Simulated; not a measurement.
# V(110) / 1 layer Mo(110) / V(110): conductance against the span of the density's k-mesh

A convergence study of V(110) / 1 layer Mo(110) / V(110) over the span of the density's k-mesh.

Method: plane-wave DFT, PBE, PAW files; ballistic transport by layer matching (Landauer), zero bias.

### Step 1. The structure

The cell holds 10 atoms: 9 V and 1 Mo. Its edges and angles: a = 2.621 Å, b = 2.621 Å, c = 21.664 Å, α = 90.0°, β = 90.0°, γ = 109.5°. It derives from V and Mo. Regions: lead, 9 atoms (9 V); films, 1 atom (1 Mo). The structure is stacked along c, and the current runs across the ab planes.

### Step 2. Rung 1

This rung of a ladder sets the span of the density's k-mesh to 8 Å, coarser than advised. Energies from -0.27 to 0.27 eV in steps of 0.036 eV cover the slope of the Fermi function at 300 K, so the program can form a conductance.

Input file input.yaml:

```yaml
crystal:
  lattice:
    - [1.513, -2.1397051199, 0.0]
    - [1.513, 2.1397051199, 0.0]
    - [0.0, 0.0, 21.6641315632]
  atoms:
    - { symbol: V, position: [0.0, 0.0, 0.0493835886] }
    - { symbol: V, position: [0.5, 0.5, 0.1481507657] }
    - { symbol: V, position: [0.0, 0.0, 0.2469179429] }
    - { symbol: V, position: [0.5, 0.5, 0.34568512] }
    - { symbol: Mo, position: [0.0, 0.0, 0.4506164114] }
    - { symbol: V, position: [0.5, 0.5, 0.5555477028] }
    - { symbol: V, position: [0.0, 0.0, 0.65431488] }
    - { symbol: V, position: [0.5, 0.5, 0.7530820571] }
    - { symbol: V, position: [0.0, 0.0, 0.8518492343] }
    - { symbol: V, position: [0.5, 0.5, 0.9506164114] }
kpoints:
  mp_grid: { grid: [4, 4, 1] }
hamiltonian:
  xc: pbe
scf:
  occupations: { method: fermi_dirac, width: 0.1 }
output:
  transmission:
    leads: [[0, 1]]
    kmesh: [20, 20]
    e_range: [-0.27, 0.27]
    de: 0.036
```

On the command line:

```bash
> dft run input.yaml --threads 4 --pin off --max-ram 8192MiB --backend cpu --events-out ev --progress --plain --runs-dir out
```

Numbers of over 12 decimals in the logs are rounded to 6 here.

Output:

```text
Engine: dft, aarch64-unknown-linux-gnu
Pseudopotentials: kind: paw
Pseudopotential: V, paw, valence charge 13, recommended cutoff 420 eV (normal), V.paw
Pseudopotential: Mo, paw, valence charge 14, recommended cutoff 420 eV (normal), Mo.paw
Functional definition: PBE
  parameter kappa = 0.804
  parameter beta = 0.066725
  exchange = pbe_x(kappa = kappa, mu = beta*pi^2/3)
  correlation = pbe_c(beta = beta)
Crystal: 10 atoms, lattice volume = 140.270 Å³
Basis set: ecut = 420 eV, 2735 PW (Γ)
Bands: 79, of which v1, the nominal top of the filled ones, is band 66 counted from 1 (65 counted from 0)
Symmetry: 8 space group operations
Space group: Cmmm (ITA 65), of the structure as read, at distance tolerance 5.2e-5 Å
k-points: 7 of 16
Non-local potential: V, projectors of the file, l = 0: 3, l = 1: 2, l = 2: 3, l = 3: 1
Non-local potential: Mo, projectors of the file, l = 0: 3, l = 1: 2, l = 2: 2, l = 3: 1
PAW form: soft (Blöchl's): semilocal exchange-correlation on the pseudo side does not see the compensation charge
PAW one-centre angular grid: V, 590 points (default); XC on 64 Gauss nodes
PAW one-centre angular grid: Mo, 590 points (default); XC on 64 Gauss nodes
Initial density: superposition of atomic densities (neutral atoms: chi_scale 0, normalization atom), corrected by the library's trained network
Initial wavefunctions: pseudopotential atomic-orbital guess
Functional: x = pbe(κ = 0.804, μ = 0.219515), c = pbe(β = 0.066725)
SCF iter   1: F=—  HF=-31168.314707 eV  |F-HF|=—  |Δ(HF+E_count)|=         —  Δρ=1.05e-2  dr2=3.00e0  ethr=1.77e-3  ⟨swp⟩=6.4  Hψ=1962  notcnv=0
preconditioner: auto → Kerker (q_TF=auto, 2.697 Å⁻¹)  [metal: Δε(μ)=0.013 eV  Ē_g=3.145 eV  σ=0.100 eV  W_gap=0.03  n_scr=46 (ndim 8)  ℏωp=22.4 eV  f_vac=0.000  D(μ)=14.04/eV (n_scr^D=176)]
SCF iter   2: F=—  HF=-31168.302715 eV  |F-HF|=—  |Δ(HF+E_count)|=   1.20e-2  Δρ=5.54e-3  dr2=9.90e-1  ethr=1.77e-3  ⟨swp⟩=1.0  Hψ=637  notcnv=0
SCF iter   3: F=—  HF=-31168.296199 eV  |F-HF|=—  |Δ(HF+E_count)|=   6.52e-3  Δρ=7.96e-4  dr2=5.66e-3  ethr=7.56e-4  ⟨swp⟩=1.0  Hψ=553  notcnv=0
SCF iter   4: F=—  HF=-31168.296119 eV  |F-HF|=—  |Δ(HF+E_count)|=   7.93e-5  Δρ=2.80e-4  dr2=1.78e-4  ethr=4.32e-6  ⟨swp⟩=1.0  Hψ=553  notcnv=0
SCF iter   5: F=—  HF=-31168.296099 eV  |F-HF|=—  |Δ(HF+E_count)|=   2.00e-5  Δρ=6.64e-5  dr2=1.60e-5  ethr=1.36e-7  ⟨swp⟩=2.0  Hψ=701  notcnv=0
SCF iter   6: F=—  HF=-31168.296095 eV  |F-HF|=—  |Δ(HF+E_count)|=   4.64e-6  Δρ=2.19e-5  dr2=6.39e-6  ethr=1.22e-8  ⟨swp⟩=2.0  Hψ=696  notcnv=0
SCF iter   7: F=-31168.296095 eV  HF=-31168.296095 eV  |F-HF|=4.41e-8  |Δ(HF+E_count)|=   8.58e-8  Δρ=5.90e-6  dr2=5.88e-8  ethr=7.63e-11  ⟨swp⟩=5.7  Hψ=1401  notcnv=0
SCF 1 converged in 7 iterations: F = -31168.296095 eV  dr2 = 5.88e-8
  greatest PAW one-centre occupation: 1.000 electrons in one spin orbital (limit 2), on the V atom at site 6 (counted from 0), in its partial waves of l = 0
transmission: 322 of 3219 steps passed
transmission: 649 of 3219 steps passed
[...]
transmission: 3219 of 3219 steps passed
SCF converged after 7 iterations
Free energy (F): -31168.296095 eV
Harris-Foulkes:  -31168.296095 eV  (|F-HF|=4.41e-8)
Internal energy: -31167.841123 eV  (E = F + TS)
E sigma→0 (E₀):  -31168.068609 eV
Entropy (-TS):   -0.454972 eV (-45.497 meV/atom)
Fermi energy:    16.564195 eV
--- Per-component energies (eV) ---
  E_band       = -1415.845516
  E_kinetic    = 3462.263475
  E_local      = -9019.852891  (includes V_loc(G=0)·N_el)
  E_nonlocal   = -268.825143
  E_hartree    = 4023.455694
  E_xc         = -1356.182034
  E_vxc        = -1715.537719  (∫ρ·V_xc dr)
  E_paw        = -13214.018959  (= ΣΔE_a)
  E_vpaw       = -1920.795039  (= ΣTr[D̂ρ^β])
  E_aug_tail   = 0.002404  (compensation charges beyond the density's cutoff)
  E_ewald      = -14794.683670
  E_smearing   = -0.454972  (= −TS)
  E_closure    = -0.000000  (closes the sum)
  Σ components = -31168.296095   (vs F -31168.296095, Δ=0.00e0)
--- Band table (eV; the first three rows and the last of 7) ---
  k-point 0: bands = [... 62 lower, 16.7675, 16.7766, 16.8814, 16.9044, 16.9125, 16.9311, 17.1532, 17.1817, ... 9 higher]
  k-point 1: bands = [... 62 lower, 16.1270, 16.1685, 16.2597, 16.2728, 16.3683, 16.3874, 16.5059, 16.5062, ... 9 higher]
  k-point 2: bands = [... 62 lower, 16.5372, 16.5489, 16.5872, 16.7317, 17.7407, 17.7475, 17.7628, 18.0392, ... 9 higher]
  k-point 6: bands = [... 62 lower, 16.7806, 16.9790, 17.8279, 17.8685, 17.8975, 17.9479, 18.1740, 18.3383, ... 9 higher]
--- Transmission ---
  basis      : 63 plane waves across, 29 finite elements along
  points     : 111, standing for a mesh of 20 x 20
  filling    : by the input's occupations and mesh, since the crystals that have channels conduct as metals do. If one of these is a semiconductor, that mesh has misplaced its level
  energies   : 16 from -0.270000 to 0.270000 eV about the Fermi level, 0.036000 eV apart; the leads are filled to 0.000000 eV, and channels, transmission and decay are at 0.018000 eV
  crystal 0  : V1, at the sites [0, 1], period 2.1397 Å, over 19.26 Å; its Hamiltonian steps by up to 10.1 meV
    offset         : up to 0.0000 Å between an atom of the period and one for which it stands
    filled         : 23.0 meV over the level at which it is neutral
    channels       : 1.577500e0 a spin
    conductance    : 1.9840e15 S/m² at 300 K; may be off by some 0.0 % by where its bands' edges are placed, 7.4 % from the k-mesh, 3.4 % from the distance to neutral
    slowest decay  : 0.0711 /Å at (-0.2500, 0.1000)
  junction   : crystal 0 to crystal 0, -0.70 to 18.83 Å
    transmission   : 1.067697e0 a spin
    conductance    : 1.2956e15 S/m² at 300 K (1.1830e15 on every other point, 1.2966e15 on every other energy)
    error estimate : 0.1 % from the energy spacing and 0.0 % from band edges of the leads and from resonances (wavevectors taken as independent; lower de), 8.0 % from the k-mesh, 11.8 % from the steps of its leads' Hamiltonians or their offsets (lay more layers), 1.5 % from the distance to neutral
    resistance     : 2.6777e-4 Ω µm² beyond half of each lead's own
```

It took 44 s on 4 threads of Arm Neoverse V1, shared host; peak memory 0.55 GiB.

The run finished; it serves as a test, and its numbers are not taken as the result.

### Step 3. Rung 2

This rung of a ladder sets the span of the density's k-mesh to 12 Å, coarser than advised.

Changes to input.yaml since step 2:

```diff
@@ -17,3 +17,3 @@
 kpoints:
-  mp_grid: { grid: [4, 4, 1] }
+  mp_grid: { grid: [5, 5, 1] }
 hamiltonian:
```

Output:

```text
[...]
Crystal: 10 atoms, lattice volume = 140.270 Å³
Basis set: ecut = 420 eV, 2735 PW (Γ)
Bands: 79, of which v1, the nominal top of the filled ones, is band 66 counted from 1 (65 counted from 0)
Symmetry: 8 space group operations
[...]
k-points: 9 of 25
[...]
SCF iter   1: F=—  HF=-31167.955551 eV  |F-HF|=—  |Δ(HF+E_count)|=         —  Δρ=8.23e-3  dr2=7.87e-1  ethr=1.77e-3  ⟨swp⟩=5.7  Hψ=2447  notcnv=0
[...]
SCF iter   7: F=-31167.940408 eV  HF=-31167.940408 eV  |F-HF|=1.80e-8  |Δ(HF+E_count)|=   6.62e-8  Δρ=3.27e-6  dr2=2.47e-8  ethr=7.63e-11  ⟨swp⟩=6.4  Hψ=1764  notcnv=0
SCF 1 converged in 7 iterations: F = -31167.940408 eV  dr2 = 2.47e-8
[...]
transmission: 322 of 3219 steps passed
transmission: 649 of 3219 steps passed
[...]
transmission: 3219 of 3219 steps passed
SCF converged after 7 iterations
Free energy (F): -31167.940408 eV
[...]
Internal energy: -31167.345621 eV  (E = F + TS)
E sigma→0 (E₀):  -31167.643015 eV
Entropy (-TS):   -0.594787 eV (-59.479 meV/atom)
Fermi energy:    16.567493 eV
[...]
--- Band table (eV; the first three rows and the last of 9) ---
  k-point 0: bands = [... 62 lower, 16.7353, 16.7637, 16.8585, 16.8616, 16.8973, 16.9116, 17.1574, 17.1876, ... 9 higher]
  k-point 1: bands = [... 62 lower, 16.2544, 16.2803, 16.3252, 16.3742, 16.4913, 16.5690, 16.5850, 16.6245, ... 9 higher]
  k-point 2: bands = [... 62 lower, 16.3259, 16.3684, 16.3973, 16.5035, 17.1639, 17.1929, 17.2217, 17.4749, ... 9 higher]
  k-point 8: bands = [... 62 lower, 16.6170, 16.7128, 17.2929, 17.8982, 17.8993, 17.9030, 17.9680, 18.2247, ... 9 higher]
--- Transmission ---
  basis      : 63 plane waves across, 29 finite elements along
  points     : 111, standing for a mesh of 20 x 20
[...]
filled         : 69.4 meV over the level at which it is neutral
    channels       : 1.532500e0 a spin
[...]
slowest decay  : 0.0466 /Å at (-0.4000, 0.1000)
  junction   : crystal 0 to crystal 0, -0.70 to 18.83 Å
    transmission   : 1.079366e0 a spin
[...]
resistance     : 2.3585e-4 Ω µm² beyond half of each lead's own
```

The job ended after 45 s (4 threads; peak memory 0.56 GiB).

The run finished; it serves as a test, and its numbers are not taken as the result.

### Step 4. Rung 3

This rung of a ladder sets the span of the density's k-mesh to 18 Å.

Changes to input.yaml since step 3:

```diff
@@ -17,3 +17,3 @@
 kpoints:
-  mp_grid: { grid: [5, 5, 1] }
+  mp_grid: { grid: [8, 8, 1] }
 hamiltonian:
```

Output:

```text
[...]
Crystal: 10 atoms, lattice volume = 140.270 Å³
Basis set: ecut = 420 eV, 2735 PW (Γ)
Bands: 79, of which v1, the nominal top of the filled ones, is band 66 counted from 1 (65 counted from 0)
Symmetry: 8 space group operations
[...]
k-points: 21 of 64
[...]
SCF iter   1: F=—  HF=-31168.109492 eV  |F-HF|=—  |Δ(HF+E_count)|=         —  Δρ=9.00e-3  dr2=3.26e0  ethr=1.77e-3  ⟨swp⟩=5.5  Hψ=5578  notcnv=0
[...]
SCF iter   7: F=-31168.094498 eV  HF=-31168.094498 eV  |F-HF|=3.76e-8  |Δ(HF+E_count)|=   1.34e-7  Δρ=5.23e-6  dr2=4.91e-8  ethr=7.63e-11  ⟨swp⟩=5.8  Hψ=4600  notcnv=0
SCF 1 converged in 7 iterations: F = -31168.094498 eV  dr2 = 4.91e-8
[...]
transmission: 322 of 3219 steps passed
transmission: 649 of 3219 steps passed
[...]
transmission: 3219 of 3219 steps passed
SCF converged after 7 iterations
Free energy (F): -31168.094498 eV
[...]
Internal energy: -31167.574652 eV  (E = F + TS)
E sigma→0 (E₀):  -31167.834575 eV
Entropy (-TS):   -0.519846 eV (-51.985 meV/atom)
Fermi energy:    16.557196 eV
[...]
--- Band table (eV; the first three rows and the last of 21) ---
  k-point 0: bands = [... 62 lower, 16.7840, 16.7845, 16.8955, 16.9148, 16.9177, 16.9398, 17.1560, 17.1911, ... 9 higher]
  k-point 1: bands = [... 62 lower, 16.5229, 16.6152, 16.6242, 16.6806, 16.7610, 16.7675, 16.8322, 17.0626, ... 9 higher]
  k-point 2: bands = [... 62 lower, 16.1422, 16.1822, 16.2662, 16.2891, 16.3766, 16.3986, 16.5100, 16.5126, ... 9 higher]
  k-point 20: bands = [... 62 lower, 16.7924, 16.9894, 17.8376, 17.8763, 17.9164, 17.9632, 18.1795, 18.3480, ... 9 higher]
--- Transmission ---
  basis      : 63 plane waves across, 29 finite elements along
  points     : 111, standing for a mesh of 20 x 20
[...]
filled         : 19.0 meV over the level at which it is neutral
    channels       : 1.607500e0 a spin
[...]
slowest decay  : 0.0630 /Å at (-0.2500, 0.1000)
  junction   : crystal 0 to crystal 0, -0.70 to 18.83 Å
    transmission   : 1.090211e0 a spin
[...]
resistance     : 2.5726e-4 Ω µm² beyond half of each lead's own
```

The job ended after 47 s (4 threads; peak memory 0.64 GiB; 2.8 min of CPU time).

This run has no spin polarisation, although V can carry a moment.

Numbers from this step:

```yaml
free_energy: -31168.0945 eV
energy_at_zero_smearing: -31167.8346 eV
fermi_energy: 16.56 eV
cell_area: 6.475 Å²
step_of_the_lead_s_potential: 1.8 meV
ballistic_conductance_of_the_lead: 1.99e15 S/m²
estimated_errors_of_the_lead_s_conductance: 0, 7.5, 2.8 % (band edges, k-mesh, distance from neutral)
lead_conductance_per_cell: 1.665 G₀
conductance_of_the_junction: 1.32e15 S/m²
junction_conductance_per_cell: 1.101 G₀
estimated_errors_of_the_junction_s_conductance: 0.2, 0, 8.3, 0.7, 1.3 % (energy step, band edges, k-mesh, leads' steps, distance from neutral)
area_resistance_that_the_stack_adds_contact_term_taken_off_spin_by_spin: 0.2573 fΩ m²
```

Per spin. Transmission, zone mean against energy, zero at the Fermi level:

```
energy (eV)  transmission, zone mean
     -0.270                     1.15
     -0.234                     1.23
     -0.198                     1.25
     -0.162                     1.22
     -0.126                     1.20
     -0.090                     1.16
     -0.054                     1.15
     -0.018                     1.11
      0.018                     1.09
      0.054                     1.06
      0.090                     1.03
      0.126                     1.02
      0.162                    0.997
      0.198                    0.970
      0.234                    0.939
      0.270                    0.899
```

The lead's potential steps by 1.8 meV from period to period, small in itself. The program estimates the junction's conductance to 8.3 % from the k-mesh, 1.3 % from the leads' distance from neutral and 0.7 % from their steps.

### Step 5. Rung 4

This rung of a ladder sets the span of the density's k-mesh to 27 Å.

Changes to input.yaml since step 4:

```diff
@@ -17,3 +17,3 @@
 kpoints:
-  mp_grid: { grid: [8, 8, 1] }
+  mp_grid: { grid: [11, 11, 2] }
 hamiltonian:
```

Output:

```text
[...]
Crystal: 10 atoms, lattice volume = 140.270 Å³
Basis set: ecut = 420 eV, 2735 PW (Γ)
Bands: 79, of which v1, the nominal top of the filled ones, is band 66 counted from 1 (65 counted from 0)
Symmetry: 8 space group operations
[...]
k-points: 72 of 242
[...]
--- Transmission ---
  basis      : 63 plane waves across, 29 finite elements along
  points     : 111, standing for a mesh of 20 x 20
[...]
filled         : 21.7 meV over the level at which it is neutral
    channels       : 1.597500e0 a spin
[...]
slowest decay  : 0.0692 /Å at (-0.2500, 0.1000)
  junction   : crystal 0 to crystal 0, -0.70 to 18.83 Å
    transmission   : 1.094105e0 a spin
[...]
resistance     : 2.5184e-4 Ω µm² beyond half of each lead's own
[key lines of the parts left out:]
SCF converged after 8 iterations
Free energy (F): -31168.077336 eV
Fermi energy:    16.546036 eV
```

Elapsed: 58 s, on 4 threads; peak memory 0.92 GiB; 3.5 min of CPU time.

This step gave:

| Property | Result |
| --- | --- |
| free energy | -31168.0773 eV |
| energy at zero smearing | -31167.8124 eV |
| Fermi energy | 16.55 eV |
| step of the lead's potential | 0.4 meV |
| estimated errors of the lead's conductance | 0, 7.4, 3.2 % (band edges, k-mesh, distance from neutral) |
| lead conductance per cell | 1.659 G₀ |
| junction conductance per cell | 1.106 G₀ |
| estimated errors of the junction's conductance | 0.1, 0, 8.4, 0.5, 1.7 % (energy step, band edges, k-mesh, leads' steps, distance from neutral) |
| area resistance that the stack adds (contact term taken off, spin by spin) | 0.2518 fΩ m² |

Per spin. Table of transmission, zone mean by energy, zero at the Fermi level:

```
energy (eV)  transmission, zone mean
     -0.270                     1.17
     -0.234                     1.26
     -0.198                     1.26
     -0.162                     1.23
     -0.126                     1.21
     -0.090                     1.18
     -0.054                     1.16
     -0.018                     1.11
      0.018                     1.09
      0.054                     1.07
      0.090                     1.04
      0.126                     1.02
      0.162                     1.00
      0.198                    0.974
      0.234                    0.944
      0.270                    0.905
```

The conductance of the junction is 1.3e15 S/m², 0.48 % over the 1.3e15 S/m² of the last finished run, within the error estimates, leads' steps apart, of 8.3 and 8.4 %.

[end of part 1 of 2]

[Logs are printed without paths, hosts, clocks, repeated set-up lines and the standing remarks that a program may print on its own settings, such as how far it seeks lower states.]

[Hosts, paths, dates, database ids (printed as entryN), source tags and the programs' standing remarks are cut or masked in the printed files.]
